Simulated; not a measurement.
# The 2H-WSe2 bilayer (2H stacking) between two gates

How do the bands of the 2H-WSe2 bilayer (2H stacking) follow a displacement field between two gates?

Program: an electronic-structure code. Level of theory: plane-wave DFT, PBE-D3(BJ), built-in PAW (set soft_1); PAW set soft_1, in the first sound run; inputs show where later runs differ. Results are calculated unless marked as measured.

This is a report of a sequence of runs, with most program output left out.

**1. Starting point**

The cell holds 6 atoms: 4 Se and 2 W. Cell: a = 3.320 Å, b = 3.320 Å, c = 52.181 Å, α = 90.0°, β = 90.0°, γ = 120.0°. Regions: layer 1: 2H-WSe2, 3 atoms (2 Se and 1 W); layer 2: 2H-WSe2, 3 atoms (2 Se and 1 W). Vacuum lies along c.

**2. Relaxation**

The starting cell is a guess, so the in-plane lattice and the atoms are relaxed first, with the slab cut off from its images along the normal.

input.yaml

```yaml
crystal:
  lattice:
    - [3.32, 0.0, 0.0]
    - [-1.66, 2.8752043406, 0.0]
    - [0.0, 0.0, 52.180695867]
  atoms:
    - { symbol: Se, position: [0.3333333333, 0.6666666667, 0.3986148451] }
    - { symbol: W, position: [0.0, 0.0, 0.4344551867] }
    - { symbol: Se, position: [0.3333333333, 0.6666666667, 0.4702955284] }
    - { symbol: Se, position: [0.0, 0.0, 0.5297044716] }
    - { symbol: W, position: [0.3333333333, 0.6666666667, 0.5655448133] }
    - { symbol: Se, position: [0.0, 0.0, 0.6013851549] }
  periodic: [true, true, false]
kpoints:
  mp_grid: { grid: [12, 12, 1] }
hamiltonian:
  xc: pbe
  dispersion: d3bj
  pseudopotentials: { kind: paw, paw: { folder: soft_1 } }
scf:
  occupations: { method: fermi_dirac, width: 0.05 }
  convergence: { dr2_threshold: 1.0e-09 }
relax:
  f_tol: 0.004
  max_steps: 90
  cell: {}
output:
  write_potential: true
  write_density: true
  volumetric_format: npy
```

Launch:

```sh
$ dft run input.yaml --threads 4 --pin off --max-ram 8192MiB --backend cpu --events-out ev --progress --plain --runs-dir out
```

The job ended after 58 s (4 threads of Arm Neoverse V2, shared host; peak memory 1.3 GiB).

The steps of the relaxation:

```csv
step,energy less that of the first step (eV),largest force component (eV/Å),volume (Å³)
1,0.0000,2.6313,498.10
2,-1.1359,0.1284,489.90
3,-1.1744,0.0374,484.28
4,-1.1738,0.0313,487.95
5,-1.1766,0.0071,486.69
6,-1.1766,0.0143,486.84
7,-1.1766,0.0012,486.83
8*,-1.1760,0.0010,486.83
```

Relaxation steps marked * repeat the geometry before them on a plane-wave basis chosen anew for their cell, so energy and pressure can jump there. Relaxation step 4 was tried and not accepted.

Forces are held to the 12 operations that the run works with; a distortion that breaks them can't arise in this run.

```csv
cell as run,before,after,change
a (Å),3.320,3.282,-1.1 %
b (Å),3.320,3.282,-1.1 %
```

The atoms that moved most (Å, along periodic axes as changes of fractional coordinates times the final cell, across vacuum about the mean position):

```csv
atom,dx,dy,dz,length
Se1,0.000,0.000,0.405,0.405
Se6,0.000,0.000,-0.405,0.405
W5,0.000,0.000,-0.220,0.220
W2,0.000,0.000,0.220,0.220
Se3,0.000,0.000,0.034,0.034
Se4,0.000,0.000,-0.034,0.034
```

Final coordinates:

```cif
data_structure
_symmetry_space_group_name_H-M 'P 1'
_symmetry_Int_Tables_number 1
_cell_length_a 3.2822
_cell_length_b 3.2822
_cell_length_c 52.1807
_cell_angle_alpha 90.000
_cell_angle_beta 90.000
_cell_angle_gamma 120.000
_cell_volume 486.83
loop_
_atom_site_label
_atom_site_type_symbol
_atom_site_fract_x
_atom_site_fract_y
_atom_site_fract_z
_atom_site_occupancy
Se1 Se 0.33333 0.66667 0.40637 1
W2 W 0.00000 0.00000 0.43866 1
Se3 Se 0.33333 0.66667 0.47094 1
Se4 Se 0.00000 0.00000 0.52906 1
W5 W 0.33333 0.66667 0.56134 1
Se6 Se 0.00000 0.00000 0.59363 1
```

The lattice constant a goes from 3.320 to 3.282 Å.

**3. Gated layer, displacement field 0**

The slab is cut off from its images along the normal. Two sheets of opposite charge stand for the gates, so the stack stays neutral in a displacement field; barriers ahead of the sheets keep electrons from leaking to them. The uncharged case sets the zero.

The cell differs from the one that the last finished run ended in (c 52.181 → 50.371 Å).

input.yaml

```yaml
crystal:
  lattice:
    - [3.2822329453, 0.0, 0.0]
    - [-1.6411164727, 2.8424971118, 0.0]
    - [0.0, 0.0, 50.3713776879]
  atoms:
    - { symbol: Se, position: [0.3333333333, 0.6666666667, 0.4030066465] }
    - { symbol: W, position: [0.0, 0.0, 0.4364588473] }
    - { symbol: Se, position: [0.3333333333, 0.6666666667, 0.4698970656] }
    - { symbol: Se, position: [0.0, 0.0, 0.5301029344] }
    - { symbol: W, position: [0.3333333333, 0.6666666667, 0.5635411527] }
    - { symbol: Se, position: [0.0, 0.0, 0.5969933535] }
  periodic: [true, true, false]
  symmetry: { detect: true }
kpoints:
  mp_grid: { grid: [24, 24, 1] }
  band_path:
    path: [[0, 0, 0], [0.5, 0, 0], [0.33333333, 0.33333333, 0], [0, 0, 0]]
    npoints: 16
hamiltonian:
  xc: pbe
  dispersion: d3bj
  pseudopotentials: { kind: paw, paw: { folder: soft_1 } }
scf:
  occupations: { method: fermi_dirac, width: 0.02585 }
  convergence: { dr2_threshold: 1.0e-10 }
output:
  forces: true
  eigenvalues: true
  dos: { projected: true, e_range: [-3, 3], de: 0.01 }
  write_potential: true
  write_density: true
  volumetric_format: npy
  elf: true
external_charges:
  - { charge: 0, barrier: 10, axis: 3, height: 33.571, sigma: 0.25 }
  - { charge: 0, barrier: 10, axis: 3, height: 16.8, sigma: 0.25 }
```

Wall time 79 s (4 threads); peak memory 1.8 GiB; 5.2 min of CPU time.

Numbers from this step:

```
gap on the k-mesh                                                                   : 1.285 eV
gap along the path                                                                  : 1.276 eV
smallest direct gap along the path                                                  : 1.626 eV
gap, the smaller of path and mesh                                                   : 1.276 eV
potential beyond the upper barrier and gate, less the barrier, from the Fermi level : 4.264 eV
```

Running mean over a fixed 2.7 Å (it still follows the layers) of the planar mean; beyond a gate it holds the 10 eV model barrier. Table of electron's electrostatic potential energy less the Fermi level by z:

z (Å), electron's electrostatic potential energy less the Fermi level (eV) and a bar from the least value:
```
        4       14.3 ##############################
        6       14.3 ##############################
        8       14.3 ##############################
       10       14.3 ##############################
       12       14.3 ##############################
       14       14.3 ##############################
       16       12.3 ###########################
       18        4.6 ##################
       20       -2.5 #########
       22       -9.4 
       24       -2.5 #########
       26       -1.2 ##########
       28       -9.2 
       30       -4.6 ######
       32        3.3 ################
       34       10.9 ##########################
       36       14.3 ##############################
       38       14.3 ##############################
       40       14.3 ##############################
       42       14.3 ##############################
       44       14.3 ##############################
       46       14.3 ##############################
```

The density of states has structure finer than the step of the table below, so its rows give means over 0.2 eV, whole bins alone (the curve runs from -3 to 2.65 eV). Peaks (eV: height): -2.83: 9.13, -2.59: 9.35, -1.35: 8.96, 1.60: 10.7, 1.71: 13.0, 1.95: 10.9, 2.61: 8.67.

Table of density of states by energy, zero at the Fermi level of the run, which the smearing sets inside the gap; means over each step:

```csv
energy (eV),density of states (states/eV a cell)
-2.8,7.65
-2.6,7.10
-2.4,5.13
-2.2,4.81
-2.0,3.85
-1.8,3.64
-1.6,6.21
-1.4,6.21
-1.2,2.92
-1.0,1.76
-0.8,0.873
-0.6,0.149
-0.4,0
-0.2,0
0.0,0
0.2,0
0.4,0
0.6,0.290
0.8,1.55
1.0,2.83
1.2,4.10
1.4,5.15
1.6,8.30
1.8,9.89
2.0,9.40
2.2,5.86
2.4,5.17
```

Projected DOS per atom over height of the atomic layer and energy from the Fermi level. Layers: Se W Se Se W Se from below.

Ten even steps from '_' (0.00 states/eV) to '@' (3.28 states/eV), each cell a mean:
```
..--....--..
..++....++..
::%%::::%%::
::@@::::@@::
..**....**..
..==____==..
__::____::__
____________
____________
____________
____________
____________
____________
__..____..__
__::____::__
..==....==..
..++....++..
..::....::..
::::::::::::
::::::::::::
------------
------------
```
Columns: height of the atomic layer (Å) from 20.3 to 30.1 (not evenly spaced); rows upwards: energy from the Fermi level (eV) from -2.98 to 2.62.

The electronic bands at the labelled points (eV, zero at the Fermi level of the run, which the smearing sets inside the gap):

```csv
point,band 43,band 44,band 45,band 46,band 47,band 48,band 49,band 50
Γ,-1.91,-1.91,-1.36,-0.62,2.19,2.19,2.24,2.24
halfway,-2.27,-2.26,-1.77,-1.70,1.00,1.43,1.58,1.73
M,-1.84,-1.76,-1.72,-1.56,1.72,1.74,1.95,2.16
halfway,-3.11,-2.86,-1.23,-1.07,1.45,1.52,2.15,2.32
K,-3.13,-3.13,-0.85,-0.70,0.93,0.93,1.65,2.32
halfway,-2.14,-2.06,-1.58,-1.55,0.66,1.14,1.64,1.74
Γ,-1.91,-1.91,-1.36,-0.62,2.19,2.19,2.24,2.24
```

ELF in the ca plane at fractional y = 0.667, with atoms of Se and W within 0.2 Å of it. It is the smooth field of the valence electrons, not physical close to the nuclei.

Ten even steps from '0' (0.00) to '9' (0.89), each cell a mean:
```
00000000000000000123442233223432102677775333
00000000000000000012221133212211003788775433
00000000000000012456664222246665201577764222
00000000000000146888887422478888720245643454
00000000000001469997567522576579940012324667
00000000000002579994136522563149961001226625
00000000000002479995247522575259950012325746
00000000000001358998777522577789830124433576
00000000000000024677776322367777411366763232
```
Columns run along c (16.0 Å, from fractional 0.26 to 0.58 of the cell), rows up along a (3.3 Å). Atoms in or near the plane, at fractional coordinates: Se at (0.40, 0.33), Se at (0.47, 0.33), W at (0.56, 0.33).

Valence density in the ca plane at fractional y = 0.667, with atoms of Se and W within 0.2 Å of it. It is the smooth field of the valence electrons, not physical close to the nuclei.

Ten steps, logarithmic in the rise over the least value, from '0' (0 e/Å³) to '9' (40 e/Å³), each cell a mean:
```
00000000000000000000011122111000000011111111
00000000000000000000001122110000000011111111
00000000000000000001111111111110000011111111
00000000000000000012221111112221000001111233
00000000000000000125642111124652100000013455
00000000000000000138972111127983100000013555
00000000000000000137862111126873100000013555
00000000000000000123432111123432100000112344
00000000000000000011111111111111000001111121
```
Columns run along c (16.0 Å, from fractional 0.26 to 0.58 of the cell), rows up along a (3.3 Å). Atoms in or near the plane, at fractional coordinates: Se at (0.40, 0.33), Se at (0.47, 0.33), W at (0.56, 0.33).

Electrostatic potential energy in the ca plane at fractional y = 0.667, with atoms of Se and W within 0.2 Å of it. With pseudopotentials it is smooth inside the atoms' cores, unlike the true potential.

Ten even steps from '0' (-41 eV) to '9' (10 eV), each cell a mean:
```
99999999999888877777776544567777777765566666
99999999999888877777776533567777777765566777
99999999999888877776666554566667777766566655
99999999999888877754345666654345777777665212
99999999999888877644644666644643677777762000
99999999999888877537963677636973577777751000
99999999999888877636853677635863677777751000
99999999999888877643335666653334677777763000
99999999999888877765556655665556777776666444
```
Columns run along c (16.0 Å, from fractional 0.26 to 0.58 of the cell; values clipped at the 3rd and 97th percentile), rows up along a (3.3 Å). Atoms in or near the plane, at fractional coordinates: Se at (0.40, 0.33), Se at (0.47, 0.33), W at (0.56, 0.33).

The gap, the smaller of path and mesh, is 1.276 eV.

**4. Gated layer, displacement field 0.905 V/nm**

input.yaml, as its differences from that of step 3:

```diff
@@ -29,3 +29,2 @@
   eigenvalues: true
-  dos: { projected: true, e_range: [-3, 3], de: 0.01 }
   write_potential: true
@@ -33,5 +32,6 @@
   volumetric_format: npy
-  elf: true
 external_charges:
   - { charge: 0, barrier: 10, axis: 3, height: 33.571, sigma: 0.25 }
+  - { charge: -0.004665, axis: 3, height: 35.071, sigma: 0.5 }
   - { charge: 0, barrier: 10, axis: 3, height: 16.8, sigma: 0.25 }
+  - { charge: 0.004665, axis: 3, height: 15.3, sigma: 0.5 }
```

It took 78 s on 4 threads; peak memory 1.6 GiB.

Numbers from this step:

* gap on the k-mesh: 1.281 eV
* gap along the path: 1.272 eV
* smallest direct gap along the path: 1.581 eV
* gap, the smaller of path and mesh: 1.272 eV
* potential beyond the upper barrier and gate, less the barrier, from the Fermi level: 4.656 eV

Electronic bands along the path, in eV, zero at the Fermi level of the run, which the smearing sets inside the gap:

```csv
point,band 43,band 44,band 45,band 46,band 47,band 48,band 49,band 50
Γ,-1.89,-1.89,-1.36,-0.62,2.17,2.17,2.25,2.25
halfway,-2.26,-2.24,-1.79,-1.68,0.99,1.43,1.57,1.74
M,-1.85,-1.74,-1.73,-1.56,1.69,1.77,1.94,2.16
halfway,-3.11,-2.85,-1.24,-1.06,1.44,1.54,2.15,2.31
K,-3.16,-3.10,-0.86,-0.69,0.89,0.96,1.64,2.32
halfway,-2.15,-2.05,-1.60,-1.52,0.66,1.14,1.64,1.73
Γ,-1.89,-1.89,-1.36,-0.62,2.17,2.17,2.25,2.25
```

The gap, the smaller of path and mesh, is 1.272 eV.

**5. Gated layer, displacement field 1.81 V/nm**

input.yaml, as its differences from that of step 4:

```diff
@@ -34,4 +34,4 @@
   - { charge: 0, barrier: 10, axis: 3, height: 33.571, sigma: 0.25 }
-  - { charge: -0.004665, axis: 3, height: 35.071, sigma: 0.5 }
+  - { charge: -0.00933, axis: 3, height: 35.071, sigma: 0.5 }
   - { charge: 0, barrier: 10, axis: 3, height: 16.8, sigma: 0.25 }
-  - { charge: 0.004665, axis: 3, height: 15.3, sigma: 0.5 }
+  - { charge: 0.00933, axis: 3, height: 15.3, sigma: 0.5 }
```

Elapsed: 76 s, on 4 threads; peak memory 1.6 GiB.

Electronic bands along the path, in eV, zero at the Fermi level of the run, which the smearing sets inside the gap:

```csv
point,band 43,band 44,band 45,band 46,band 47,band 48,band 49,band 50
Γ,-1.85,-1.85,-1.36,-0.61,2.15,2.15,2.25,2.25
halfway,-2.26,-2.21,-1.81,-1.65,0.99,1.44,1.55,1.76
M,-1.88,-1.75,-1.71,-1.53,1.66,1.80,1.93,2.18
halfway,-3.12,-2.84,-1.25,-1.04,1.41,1.57,2.14,2.29
K,-3.19,-3.07,-0.88,-0.67,0.85,1.00,1.64,2.33
halfway,-2.18,-2.02,-1.64,-1.49,0.66,1.15,1.62,1.72
Γ,-1.85,-1.85,-1.36,-0.61,2.15,2.15,2.25,2.25
```

The gap, the smaller of path and mesh, is 1.261 eV.

**6. Gated layer, displacement field 2.71 V/nm**

input.yaml, as its differences from that of step 5:

```diff
@@ -34,4 +34,4 @@
   - { charge: 0, barrier: 10, axis: 3, height: 33.571, sigma: 0.25 }
-  - { charge: -0.00933, axis: 3, height: 35.071, sigma: 0.5 }
+  - { charge: -0.013995, axis: 3, height: 35.071, sigma: 0.5 }
   - { charge: 0, barrier: 10, axis: 3, height: 16.8, sigma: 0.25 }
-  - { charge: 0.00933, axis: 3, height: 15.3, sigma: 0.5 }
+  - { charge: 0.013995, axis: 3, height: 15.3, sigma: 0.5 }
```

Run time: 79 s. Hardware: 4 threads; peak memory 1.6 GiB; 5.2 min of CPU time.

The gap, the smaller of path and mesh, is 1.243 eV.

**7. Gated layer, displacement field 3.62 V/nm**

input.yaml, as its differences from that of step 6:

```diff
@@ -29,2 +29,3 @@
   eigenvalues: true
+  dos: { projected: true, e_range: [-3, 3], de: 0.01 }
   write_potential: true
@@ -32,6 +33,7 @@
   volumetric_format: npy
+  elf: true
 external_charges:
   - { charge: 0, barrier: 10, axis: 3, height: 33.571, sigma: 0.25 }
-  - { charge: -0.013995, axis: 3, height: 35.071, sigma: 0.5 }
+  - { charge: -0.018659, axis: 3, height: 35.071, sigma: 0.5 }
   - { charge: 0, barrier: 10, axis: 3, height: 16.8, sigma: 0.25 }
-  - { charge: 0.013995, axis: 3, height: 15.3, sigma: 0.5 }
+  - { charge: 0.018659, axis: 3, height: 15.3, sigma: 0.5 }
```

The job ended after 81 s (4 threads; peak memory 1.8 GiB).

The gap, the smaller of path and mesh, is 1.218 eV.

**8. Gated layer, displacement field -1.81 V/nm**

input.yaml, as its differences from that of step 7:

```diff
@@ -36,4 +36,4 @@
   - { charge: 0, barrier: 10, axis: 3, height: 33.571, sigma: 0.25 }
-  - { charge: -0.018659, axis: 3, height: 35.071, sigma: 0.5 }
+  - { charge: 0.00933, axis: 3, height: 35.071, sigma: 0.5 }
   - { charge: 0, barrier: 10, axis: 3, height: 16.8, sigma: 0.25 }
-  - { charge: 0.018659, axis: 3, height: 15.3, sigma: 0.5 }
+  - { charge: -0.00933, axis: 3, height: 15.3, sigma: 0.5 }
```

Run time: 78 s. Hardware: 4 threads; peak memory 1.8 GiB.

The density of states has structure finer than the step of the table below, so its rows give means over 0.2 eV, whole bins alone (the curve runs from -3 to 2.64 eV). Peaks (eV: height): -2.89: 8.63, -1.50: 8.48, -1.35: 9.41, 1.59: 10.6, 1.77: 11.1, 1.93: 10.8, 2.02: 9.45.

The density of states by energy, zero at the Fermi level of the run, which the smearing sets inside the gap; means over each step:

energy (eV), density of states (states/eV a cell) and a bar:
```
     -2.8        7.6 #######################
     -2.6        6.7 ####################
     -2.4        5.5 ################
     -2.2        4.8 ##############
     -2.0        3.8 ###########
     -1.8        4.0 ############
     -1.6        5.7 #################
     -1.4        6.4 ###################
     -1.2        3.0 #########
     -1.0        1.8 #####
     -0.8        0.9 ###
     -0.6        0.2 #
     -0.4        0.0 
     -0.2        0.0 
      0.0        0.0 
      0.2        0.0 
      0.4        0.0 
      0.6        0.2 #
      0.8        1.6 #####
      1.0        2.8 ########
      1.2        4.0 ############
      1.4        5.2 ###############
      1.6        8.0 ########################
      1.8       10.1 ##############################
      2.0        9.1 ###########################
      2.2        6.2 ##################
      2.4        5.2 ###############
```

The gap, the smaller of path and mesh, is 1.261 eV.

[end of part 1 of 2]

[Logs are printed without paths, hosts, clocks, repeated set-up lines and the standing remarks that a program may print on its own settings, such as how far it seeks lower states.]

[Hosts, paths, dates, database ids (printed as entryN), source tags and the programs' standing remarks are cut or masked in the printed files.]

[Maps of the electrostatic potential energy from the program leave out the sawtooth potential of an applied field or a dipole correction, so their vacuum need not be flat; planar profiles and work functions include it.]
